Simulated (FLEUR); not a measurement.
## 1 ML V on Ta(001), 1 substrate layers: parallel and opposed starts

Does 1 ML V on Ta(001), 1 substrate layers prefer parallel or opposed moments?

Program: FLEUR MaX-R8.1. Level of theory: PBE; all-electron FLAPW film, Dirac cores, scalar-relativistic bands. Results are calculated unless marked as measured.

## Step 1: The structure

The cell holds 2 atoms: 1 Ta and 1 V. Its edges and angles: a = 3.303 Å, b = 3.303 Å, c = 15.490 Å, α = 90.0°, β = 90.0°, γ = 90.0°. Pseudomorphic film on a typed substrate lattice, hard-sphere layer spacings, unrelaxed. Vacuum lies along c.

Coordinates:

```xyz
2
Lattice="3.3026 0.0000 0.0000 0.0000 3.3026 0.0000 0.0000 0.0000 15.4899" Properties=species:S:1:pos:R:3
Ta    0.0000    0.0000    7.0000
V     1.6513    1.6513    8.4899
```

## Step 2: Start 1: ferro +

The parallel start comes first: it shows whether parallel moments hold.

inpgen writes inp.xml from crystal.txt; cutoffs, mixing, functional, smearing and local orbitals are then set in the file. The k list default-1 (kpts.xml, not shown) is a Γ-centred 8×8×1 mesh; where the ranks do not divide the number of points, some are split in two of half the weight.

The input, inp.xml:

```
<?xml version="1.0" encoding="UTF-8" standalone="no"?>
<fleurInput fleurInputVersion="0.39">
   <comment>
      TaV
   </comment>
   <calculationSetup>
      <cutoffs Kmax="3.6" Gmax="10.8" GmaxXC="10.8" numbands="0"/>
      <scfLoop itmax="120" minDistance="0.00002" maxIterBroyd="15" imix="Anderson" alpha="0.03" precondParam="0.0" spinf="2.0" sdNocoIR="T"/>
      <coreElectrons ctail="T" frcor="F" kcrel="0" coretail_lmax="0"/>
      <xcFunctional name="pbe" relativisticCorrections="F"/>
      <magnetism jspins="2"/>
      <soc l_soc="F" theta="0.0" phi="0.0" spav="F"/>
      <expertModes spex="0" secvar="F"/>
      <geometryOptimization l_f="F" forcealpha="1.0" forcemix="BFGS" epsdisp="0.00001" epsforce="0.00001"/>
      <ldaU l_linMix="F" mixParam="0.05" spinf="1.0"/>
   </calculationSetup>
   <cell>
      <bzIntegration valenceElectrons="40.0" mode="hist" fermiSmearingEnergy="0.00110248">
         <kPointListSelection listName="default-1"/>
         <xi:include xmlns:xi="http://www.w3.org/2001/XInclude" href="kpts.xml"> </xi:include>
      </bzIntegration>
      <xi:include xmlns:xi="http://www.w3.org/2001/XInclude" href="sym.xml"> </xi:include>
      <filmLattice scale="1.0" dVac="8.6" dTilda="11.1">
         <bravaisMatrixFilm>
            <row-1>    6.2409339100589758     0.0000000000000000</row-1>
            <row-2>    0.0000000000000000     6.2409339100589758</row-2>
         </bravaisMatrixFilm>
         <vacuumEnergyParameters vacuum="1" spinUp="-.25" spinDown="-.25"/>
         <vacuumEnergyParameters vacuum="2" spinUp="-.25" spinDown="-.25"/>
      </filmLattice>
   </cell>
   <atomSpecies>
      <species name="Tantalum (Ta)" element="Ta" atomicNumber="73">
         <mtSphere radius="2.49" gridPoints="823" logIncrement="0.016"/>
         <atomicCutoffs lmax="10" lnonsphr="8"/>
         <electronConfig flipSpins="F">
            <coreConfig>(1s1/2) (2s1/2) (2p1/2) (2p3/2) (3s1/2) (3p1/2) (3p3/2) (4s1/2) (3d3/2) (3d5/2) (4p1/2) (4p3/2) (4d3/2) (4d5/2)</coreConfig>
            <valenceConfig>(5s1/2) (5p1/2) (5p3/2) (6s1/2) (4f5/2) (4f7/2) (5d3/2) (5d5/2)</valenceConfig>
            <stateOccupation state="(5d3/2)" spinUp="0.600000" spinDown="0.600000"/>
            <stateOccupation state="(5d5/2)" spinUp="0.900000" spinDown="0.900000"/>
         </electronConfig>
         <energyParameters s="6" p="6" d="5" f="5"/>
         <lo type="SCLO" l="0" n="5" eDeriv="0"/>
         <lo type="SCLO" l="1" n="5" eDeriv="0"/>
         <lo type="SCLO" l="3" n="4" eDeriv="0"/>
      </species>
      <species name="Vanadium (1.501" element="V" atomicNumber="23">
         <mtSphere radius="2.49" gridPoints="823" logIncrement="0.015"/>
         <atomicCutoffs lmax="10" lnonsphr="8"/>
         <electronConfig flipSpins="F">
            <coreConfig>(1s1/2) (2s1/2) (2p1/2) (2p3/2)</coreConfig>
            <valenceConfig>(3s1/2) (3p1/2) (3p3/2) (4s1/2) (3d3/2) (3d5/2)</valenceConfig>
            <stateOccupation state="(3d3/2)" spinUp="0.6" spinDown="0.6"/>
            <stateOccupation state="(3d5/2)" spinUp="1.6505" spinDown="0.1495"/>
         </electronConfig>
         <energyParameters s="4" p="4" d="3" f="4"/>
         <lo type="SCLO" l="0" n="3" eDeriv="0"/>
         <lo type="SCLO" l="1" n="3" eDeriv="0"/>
      </species>
   </atomSpecies>
   <atomGroups>
      <atomGroup species="Tantalum (Ta)">
         <filmPos label="                   1">.0000000000 .0000000000 -1.4077308190</filmPos>
         <force calculate="T" relaxXYZ="TTT"/>
      </atomGroup>
      <atomGroup species="Vanadium (1.501">
         <filmPos label="                   2">1.000/2.000 1.000/2.000 1.4077308190</filmPos>
         <force calculate="T" relaxXYZ="TTT"/>
      </atomGroup>
   </atomGroups>
   <output dos="F" band="F" slice="F">
      <bandDOS minEnergy="-.5*Htr" maxEnergy="0.5*Htr" sigma="0.015" storeEVData="T"/>
      <plotting iplot="0" polar="F">
         <plot TwoD="T" vec1="  1.0  0.0  0.0" vec2="  0.0  1.0  0.0" vec3="  0.0  0.0  1.0" zero="  0.0  0.0 -0.5" file="plot"/>
      </plotting>
      <moessbauerParams electricFieldGradient="F" isomerShift="F" coreHyperfine="F" valenceHyperfine="F"/>
   </output>
</fleurInput>
```

The input, crystal.txt:

```
TaV
&input film=T cartesian=F /
3.30256000000  0.00000000000  0.00000000000
0.00000000000  3.30256000000  0.00000000000
0.00000000000  0.00000000000  1.00000000000
1.8897261246
1.0 1.0 1.0

2
73 0.00000000000  0.00000000000  -1.40773081900
23 0.50000000000  0.50000000000  1.40773081900 : 1.501

&kpt div1=8 div2=8 div3=1 gamma=T /
```

Started as:

```sh
$ OMP_NUM_THREADS=1 inpgen -f crystal.txt > inpgen.log  # inp.xml is then edited as shown
$ OMP_NUM_THREADS=1 mpirun -n 4 fleur_MPI > fleur.log
```

Output:

```text
Welcome to FLEUR        (www.flapw.de)
      MaX-Release 8.1          (www.max-centre.eu)

 ========== k-point set info ==========
 Selected k-point list: default-1
 k-point list type: mesh
 0 x 0 x 0
 Number of k points: 16

 ------------Calculation Setup---------------------------
 Number of MPI-tasks      :            4
 Number of PE/node        :            4
 Number of OMP-threads    :            1
 k-points in parallel     :            4
 pe's per k-point         :            1
 No of k-point loops      :            4
 Eigenvalue solver        :       lapack
 Number of basis functions:          395
 Approximate size of matrices (H+S) per k-point:         0.005 GB
 --------------------------------------------------------
 Iteration:     1   Distance:      14.78193535 me/bohr^3
 Iteration:     2   Distance:      12.03868537 me/bohr^3
 Iteration:     3   Distance:      10.91350204 me/bohr^3
 Iteration:     4   Distance:       5.92733245 me/bohr^3
 Iteration:     5   Distance:       5.09281154 me/bohr^3
 Iteration:     6   Distance:       4.59552053 me/bohr^3
 Iteration:     7   Distance:       2.87959990 me/bohr^3
 Iteration:     8   Distance:       2.27556832 me/bohr^3
 Iteration:     9   Distance:       1.84471454 me/bohr^3
 Iteration:    10   Distance:       2.62505088 me/bohr^3
[... 23 iterations left out ...]
 Iteration:    34   Distance:       0.00136330 me/bohr^3
 Iteration:    35   Distance:       0.00152502 me/bohr^3
 Iteration:    36   Distance:       0.00104460 me/bohr^3
 Iteration:    37   Distance:       0.00085489 me/bohr^3
 Iteration:    38   Distance:       0.00070582 me/bohr^3
 Iteration:    39   Distance:       0.00024987 me/bohr^3
 Iteration:    40   Distance:       0.00008608 me/bohr^3
 Iteration:    41   Distance:       0.00007301 me/bohr^3
 Iteration:    42   Distance:       0.00002644 me/bohr^3
 Iteration:    43   Distance:       0.00000485 me/bohr^3

 ********************************************************************
 Run finished successfully
 Stop message:
   all done
 ********************************************************************

--- out.xml (last complete iteration) ---
<iteration numberForCurrentRun="   43" overallNumber="   43">
         [... left out ...]
         <bandgap value="0.0298103625" units="eV"/>
         <sumValenceSingleParticleEnergies value="-41.5464579679" units="Htr"/>
         <FermiEnergy value="-0.1245548781" units="Htr"/>
         <valenceDensity>
            <mtCharges spin="1">
               <mtCharge atomType="1" total="12.0945821" s="1.1678009" p="3.0219343" d="0.9025032" f="7.0002447"/>
               <mtCharge atomType="2" total="6.7998972" s="1.1824016" p="3.1012514" d="2.5084327" f="0.0062307"/>
            </mtCharges>
            <mtCharges spin="2">
               <mtCharge atomType="1" total="12.4353417" s="1.1906556" p="3.0212626" d="1.2278169" f="6.9949988"/>
               <mtCharge atomType="2" total="4.8271029" s="1.1594942" p="3.0874286" d="0.5715346" f="0.0069959"/>
            </mtCharges>
            <spinDependentCharge spin="1" total="20.8080355" interstitial="1.7857889" mtSpheres="18.8944793" vacuum1="0.0771821" vacuum2="0.0505852"/>
            <spinDependentCharge spin="2" total="19.1919647" interstitial="1.7453119" mtSpheres="17.2624446" vacuum1="0.0315203" vacuum2="0.1526879"/>
            <totalCharge value="40.0000001517"/>
         </valenceDensity>
         [... left out ...]
         <allElectronCharges>
            <spinDependentCharge spin="1" total="48.8080355" interstitial="1.7857899" mtSpheres="46.8944783" vacuum1="0.0771821" vacuum2="0.0505852"/>
            <spinDependentCharge spin="2" total="47.1919647" interstitial="1.7453129" mtSpheres="45.2624436" vacuum1="0.0315203" vacuum2="0.1526879"/>
            <totalCharge value="96.0000001475"/>
         </allElectronCharges>
         <magneticMomentsInMTSpheres units="muBohr">
            <globalMagMoment atomType="1" vec="0.00000   0.00000  -0.34076"/>
            <localMagMoment atomType="1" vec="0.00000   0.00000  -0.34076"/>
            <globalMagMoment atomType="2" vec="0.00000   0.00000   1.97279"/>
            <localMagMoment atomType="2" vec="0.00000   0.00000   1.97279"/>
         </magneticMomentsInMTSpheres>
         <moessbauerParams unitsHFF="kG" unitsIS="e/bohr^3" unitsEFG="Htr/bohr^2">
         </moessbauerParams>
         <totalEnergy value="   -16575.2974106860" units="Htr">
            <sumOfEigenvalues value="   -10160.9015721558">
               <coreElectrons value="-10119.3551141879"/>
               <valenceElectrons value="-41.5464579679"/>
            </sumOfEigenvalues>
            <densityCoulombPotentialIntegral value="-28189.3777838936"/>
            <densityEffectivePotentialIntegral value="-28663.5610255149"/>
            <chargeDenXCDenIntegral value="-362.8776627573"/>
            <FockExchangeEnergyValence value="0.0000000000"/>
            <FockExchangeEnergyCore value="0.0000000000"/>
            <atomTypeDependentContributions atomType="1">
               <electronNucleiInteractionDifferentMTs value="19461.4321461086"/>
               <MadelungTerm value="-27.7003002265"/>
            </atomTypeDependentContributions>
            <atomTypeDependentContributions atomType="2">
               <electronNucleiInteractionDifferentMTs value="1126.6352448017"/>
               <MadelungTerm value="-4.6226182042"/>
            </atomTypeDependentContributions>
            <tkbTimesEntropy value="0.0001875423"/>
            <freeEnergy value="-16575.2975982283"/>
            <extrapolationTo0K value="-16575.2975044572"/>
         </totalEnergy>
         <densityConvergence units="me/bohr^3">
            <chargeDensity spin="1" distance="0.0000034520"/>
            <chargeDensity spin="2" distance="0.0000023412"/>
            <overallChargeDensity distance="0.0000033605"/>
            <spinDensity distance="0.0000048479"/>
         </densityConvergence>
      </iteration>
```

It took 49 s on 4 MPI ranks of Intel Xeon 6975P-C (Granite Rapids), shared host; peak memory 0.38 GiB; 3.2 min of CPU time.

Read from the output:

```
free energy                                                       : -451036.8251 eV
program's band gap on this mesh (in a metal only a level spacing) : 0.02981 eV
magnetization                                                     : 1.616 μB
final state                                                       : ferromagnetic, with opposed induced moments
largest moment                                                    : 1.973 μB
```

After 43 cycles the largest moment stands at 1.97 μB.

## Step 3: Order 2, typed as antiferro q=(0,1/2,0) +-

An opposed order shows whether neighbours prefer unlike signs.

The cell is doubled to 4 atoms to hold this order. The mesh is halved along the doubled vector, so that both cells sample the same points. The k list default-1 (kpts.xml, not shown) is a Γ-centred 8×4×1 mesh.

inp.xml: that of step 2 with these lines changed.

```diff
@@ -17,3 +17,3 @@
    <cell>
-      <bzIntegration valenceElectrons="40.0" mode="hist" fermiSmearingEnergy="0.00110248">
+      <bzIntegration valenceElectrons="80.0" mode="hist" fermiSmearingEnergy="0.00110248">
          <kPointListSelection listName="default-1"/>
@@ -25,3 +25,3 @@
             <row-1>    6.2409339100589758     0.0000000000000000</row-1>
-            <row-2>    0.0000000000000000     6.2409339100589758</row-2>
+            <row-2>    0.0000000000000000    12.4818678201179516</row-2>
          </bravaisMatrixFilm>
@@ -59,2 +59,15 @@
       </species>
+      <species name="Vanadium (-1.501" element="V" atomicNumber="23">
+         <mtSphere radius="2.49" gridPoints="823" logIncrement="0.015"/>
+         <atomicCutoffs lmax="10" lnonsphr="8"/>
+         <electronConfig flipSpins="F">
+            <coreConfig>(1s1/2) (2s1/2) (2p1/2) (2p3/2)</coreConfig>
+            <valenceConfig>(3s1/2) (3p1/2) (3p3/2) (4s1/2) (3d3/2) (3d5/2)</valenceConfig>
+            <stateOccupation state="(3d3/2)" spinUp="0.6" spinDown="0.6"/>
+            <stateOccupation state="(3d5/2)" spinUp="0.1495" spinDown="1.6505"/>
+         </electronConfig>
+         <energyParameters s="4" p="4" d="3" f="4"/>
+         <lo type="SCLO" l="0" n="3" eDeriv="0"/>
+         <lo type="SCLO" l="1" n="3" eDeriv="0"/>
+      </species>
    </atomSpecies>
@@ -63,2 +76,3 @@
          <filmPos label="                   1">.0000000000 .0000000000 -1.4077308190</filmPos>
+         <filmPos label="                   2">.0000000000 1.000/2.000 -1.4077308190</filmPos>
          <force calculate="T" relaxXYZ="TTT"/>
@@ -66,3 +80,7 @@
       <atomGroup species="Vanadium (1.501">
-         <filmPos label="                   2">1.000/2.000 1.000/2.000 1.4077308190</filmPos>
+         <filmPos label="                   3">1.000/2.000 1.000/4.000 1.4077308190</filmPos>
+         <force calculate="T" relaxXYZ="TTT"/>
+      </atomGroup>
+      <atomGroup species="Vanadium (-1.501">
+         <filmPos label="                   4">1.000/2.000 -1.000/4.000 1.4077308190</filmPos>
          <force calculate="T" relaxXYZ="TTT"/>
```

The input, crystal.txt:

```
TaV
&input film=T cartesian=F /
3.30256000000  0.00000000000  0.00000000000
0.00000000000  6.60512000000  0.00000000000
0.00000000000  0.00000000000  1.00000000000
1.8897261246
1.0 1.0 1.0

4
73 0.00000000000  0.00000000000  -1.40773081900
73 0.00000000000  0.50000000000  -1.40773081900
23 0.50000000000  0.25000000000  1.40773081900 : 1.501
23 0.50000000000  0.75000000000  1.40773081900 : -1.501

&kpt div1=8 div2=4 div3=1 gamma=T /
```

Output:

```text
[banner, memory and clock lines left out]
Welcome to FLEUR        (www.flapw.de)
      MaX-Release 8.1          (www.max-centre.eu)

 ========== k-point set info ==========
 Selected k-point list: default-1
 k-point list type: mesh
 0 x 0 x 0
 Number of k points: 16

 ------------Calculation Setup---------------------------
 Number of PE/node        :            4
 Number of OMP-threads    :            1
 k-points in parallel     :            4
 pe's per k-point         :            1
 No of k-point loops      :            4
 Eigenvalue solver        :       lapack
 Number of basis functions:          786
 Approximate size of matrices (H+S) per k-point:         0.018 GB
 Iteration:     1   Distance:      14.59549644 me/bohr^3
 Iteration:     2   Distance:      12.06844768 me/bohr^3
 Iteration:     3   Distance:      11.18619657 me/bohr^3
 Iteration:     4   Distance:       5.65502215 me/bohr^3
 Iteration:     5   Distance:       4.90574570 me/bohr^3
 Iteration:     6   Distance:       4.00343803 me/bohr^3
 Iteration:     7   Distance:       2.65347729 me/bohr^3
 Iteration:     8   Distance:       2.03371035 me/bohr^3
 Iteration:     9   Distance:       1.43787461 me/bohr^3
 Iteration:    10   Distance:       1.57179231 me/bohr^3
[... 21 iterations left out ...]
 Iteration:    32   Distance:       0.00173695 me/bohr^3
 Iteration:    33   Distance:       0.00116198 me/bohr^3
 Iteration:    34   Distance:       0.00104776 me/bohr^3
 Iteration:    35   Distance:       0.00064018 me/bohr^3
 Iteration:    36   Distance:       0.00029341 me/bohr^3
 Iteration:    37   Distance:       0.00027577 me/bohr^3
 Iteration:    38   Distance:       0.00011135 me/bohr^3
 Iteration:    39   Distance:       0.00006293 me/bohr^3
 Iteration:    40   Distance:       0.00003836 me/bohr^3
 Iteration:    41   Distance:       0.00001892 me/bohr^3

 ********************************************************************
 Run finished successfully
 Stop message:
   all done
 ********************************************************************

--- out.xml (last complete iteration) ---
<iteration numberForCurrentRun="   41" overallNumber="   41">
         [... left out ...]
         <bandgap value="0.0169454347" units="eV"/>
         <sumValenceSingleParticleEnergies value="-83.6535315707" units="Htr"/>
         <FermiEnergy value="-0.1301116349" units="Htr"/>
         <valenceDensity>
            <mtCharges spin="1">
               <mtCharge atomType="1" total="12.2605492" s="1.1802120" p="3.0234792" d="1.0580235" f="6.9975694"/>
               <mtCharge atomType="2" total="6.5976830" s="1.1879115" p="3.1029056" d="2.2985743" f="0.0065942"/>
               <mtCharge atomType="3" total="5.0133279" s="1.1587220" p="3.0910071" d="0.7555989" f="0.0064173"/>
            </mtCharges>
            <mtCharges spin="2">
               <mtCharge atomType="1" total="12.2605492" s="1.1802120" p="3.0234792" d="1.0580235" f="6.9975694"/>
               <mtCharge atomType="2" total="5.0133278" s="1.1587220" p="3.0910071" d="0.7555989" f="0.0064173"/>
               <mtCharge atomType="3" total="6.5976830" s="1.1879115" p="3.1029056" d="2.2985743" f="0.0065942"/>
            </mtCharges>
            <spinDependentCharge spin="1" total="40.0000002" interstitial="3.5476555" mtSpheres="36.1321093" vacuum1="0.1160703" vacuum2="0.2041650"/>
            <spinDependentCharge spin="2" total="40.0000001" interstitial="3.5476555" mtSpheres="36.1321093" vacuum1="0.1160703" vacuum2="0.2041650"/>
            <totalCharge value="80.0000002976"/>
         </valenceDensity>
         [... left out ...]
         <magneticMomentsInMTSpheres units="muBohr">
            <globalMagMoment atomType="1" vec="0.00000   0.00000   0.00000"/>
            <localMagMoment atomType="1" vec="0.00000   0.00000   0.00000"/>
            <globalMagMoment atomType="2" vec="0.00000   0.00000   1.58436"/>
            <localMagMoment atomType="2" vec="0.00000   0.00000   1.58436"/>
            <globalMagMoment atomType="3" vec="0.00000   0.00000  -1.58436"/>
            <localMagMoment atomType="3" vec="0.00000   0.00000  -1.58436"/>
         </magneticMomentsInMTSpheres>
         [... left out ...]
         <totalEnergy value="   -33150.5890388688" units="Htr">
            <sumOfEigenvalues value="   -20323.1769501705">
               <coreElectrons value="-20239.5234185999"/>
               <valenceElectrons value="-83.6535315707"/>
            </sumOfEigenvalues>
            <densityCoulombPotentialIntegral value="-56380.1280908834"/>
            <densityEffectivePotentialIntegral value="-57328.4159698715"/>
            <chargeDenXCDenIntegral value="-725.6972348713"/>
            <FockExchangeEnergyValence value="0.0000000000"/>
            <FockExchangeEnergyCore value="0.0000000000"/>
         [... left out ...]
            <tkbTimesEntropy value="0.0005528305"/>
            <freeEnergy value="-33150.5895916993"/>
            <extrapolationTo0K value="-33150.5893152841"/>
         </totalEnergy>
         <densityConvergence units="me/bohr^3">
            <chargeDensity spin="1" distance="0.0000116093"/>
            <chargeDensity spin="2" distance="0.0000114751"/>
            <overallChargeDensity distance="0.0000132330"/>
            <spinDensity distance="0.0000189155"/>
         </densityConvergence>
      </iteration>
```

Wall time 2.5 min (4 MPI ranks); peak memory 0.78 GiB; 10 min of CPU time.

Spin moment in the muffin-tin sphere by atom:

```
atom  spin moment in the muffin-tin sphere (μB)
 Ta1                                       0.00
 Ta2                                       0.00
  V3                                       1.58
  V4                                      -1.58
```

This step gave:

| Item | Value |
| --- | --- |
| free energy | -902073.4977 eV |
| program's band gap on this mesh (in a metal only a level spacing) | 0.01695 eV |
| magnetization | 0 μB |
| final state | antiferromagnetic |

It lies 76.3 meV a seeded atom over the first start, and its largest moment is 1.58 μB against 1.97 μB.

[end of part 1 of 3]

[Logs and program files are shortened in this print: banners, set-up blocks, solver, clock and traceback lines can be left out without a mark of their own.]

[Logs are printed without paths, hosts, clocks, repeated set-up lines and the standing remarks that a program may print on its own settings, such as how far it seeks lower states.]

[Hosts, paths, dates, database ids (printed as entryN), source tags and the programs' standing remarks are cut or masked in the printed files.]

[Where a cell is said to come from a database of computed structures, the database is the Materials Project.]
